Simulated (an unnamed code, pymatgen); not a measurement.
## Powder pattern of InMoS₄

Space group Cmmm (no. 65), a = 8.2898 Å, b = 8.6969 Å, c = 3.6794 Å.

| site | atom | x | y | z |
| --- | --- | --- | --- | --- |
| 2b | In | 1/2 | 0 | 0 |
| 2d | Mo | 0 | 0 | 1/2 |
| 4i | S | 1/2 | 0.3186 | 0 |
| 4h | S | 0.7120 | 0 | 1/2 |

A made-up structure: cell and coordinates come from a PBE relaxation of a made-up starting structure.

Predict the lines for Fe Kα (mean) X-rays, λ = 1.93735 Å, 5° to 70° (the 25 strongest lines), with no thermal factor.

| 2θ (°) | d (Å) | I | hkl |
| --- | --- | --- | --- |
| 18.580 | 6.0005 | 0.1 | 110 |
| 25.743 | 4.3485 | 100.0 | 020 |
| 27.030 | 4.1449 | 76.7 | 200 |
| 30.528 | 3.6794 | 0.4 | 001 |
| 35.976 | 3.1367 | 86.7 | 111 |
| 37.672 | 3.0003 | 16.2 | 220 |
| 40.347 | 2.8088 | 9.2 | 021 |
| 41.223 | 2.7517 | 21.6 | 201 |
| 41.463 | 2.7365 | 9.9 | 130 |
| 43.163 | 2.6335 | 2.5 | 310 |
| 49.239 | 2.3252 | 1.5 | 221 |
| 52.355 | 2.1958 | 71.4 | 131 |
| 52.914 | 2.1742 | 18.3 | 040 |
| 53.787 | 2.1415 | 51.1 | 311 |
| 55.732 | 2.0724 | 21.6 | 400 |
| 57.933 | 2.0002 | 0.6 | 330 |
| 60.411 | 1.9254 | 7.6 | 240 |
| 62.329 | 1.8718 | 0.9 | 041 |
| 62.367 | 1.8708 | 13.7 | 420 |
| 63.543 | 1.8397 | 17.0 | 002 |
| 64.885 | 1.8057 | 0.6 | 401 |
| 66.903 | 1.7573 | 50.5 | 331 |
| 69.197 | 1.7060 | 2.0 | 241 |
| 69.366 | 1.7023 | 0.1 | 150 |
| 69.740 | 1.6943 | 12.6 | 022 |

The strongest lines are 020 at 25.74°, 111 at 35.98° and 200 at 27.03°. Calculated with pymatgen: kinematic powder X-ray diffraction, neutral independent atoms without anomalous dispersion, Lorentz-polarisation factor of an unpolarised beam without monochromator.

Intensity goes as |F|² × multiplicity × Lorentz-polarisation factor, with F = Σ f exp(−B s²) × Σ exp 2πi(hx + ky + lz) over the elements, s = sin θ/λ (f in electrons):

| hkl | s (Å⁻¹) | In: f·T × phase sum | Mo: f·T × phase sum | S: f·T × phase sum | abs F | m | LP | I |
| --- | --- | --- | --- | --- | --- | --- | --- | --- |
| 020 | 0.115 | 44.67 × (2.00) | 37.84 × (2.00) | 13.70 × (1.39) | 184.1 | 2 | 37.4 | 100.0 |
| 021 | 0.178 | 40.96 × (2.00) | 34.40 × (-2.00) | 11.73 × (-6.61) | 64.3 | 4 | 14.2 | 9.2 |
| 111 | 0.159 | 42.06 × (-2.00) | 35.41 × (-2.00) | 12.29 × (2.62) | 122.8 | 8 | 18.2 | 86.7 |

For 020, |F| is 67 % of what all atoms in phase would give; for 021 it is 26 %.

Measured cost of the runs behind these results (InMoS4), all on 4 threads of Intel Xeon Platinum 8488C (Sapphire Rapids), shared host:

| program | run | level | atoms | k-mesh | cutoff | wall time |
| --- | --- | --- | --- | --- | --- | --- |
| pymatgen | X-ray powder pattern | – | – | – | – | 2.3 s |
| unnamed code | cell relaxation | PBE | 6 | 5×5×8 | 420 eV | 20 s |

[A formula made up here can match a known compound.]
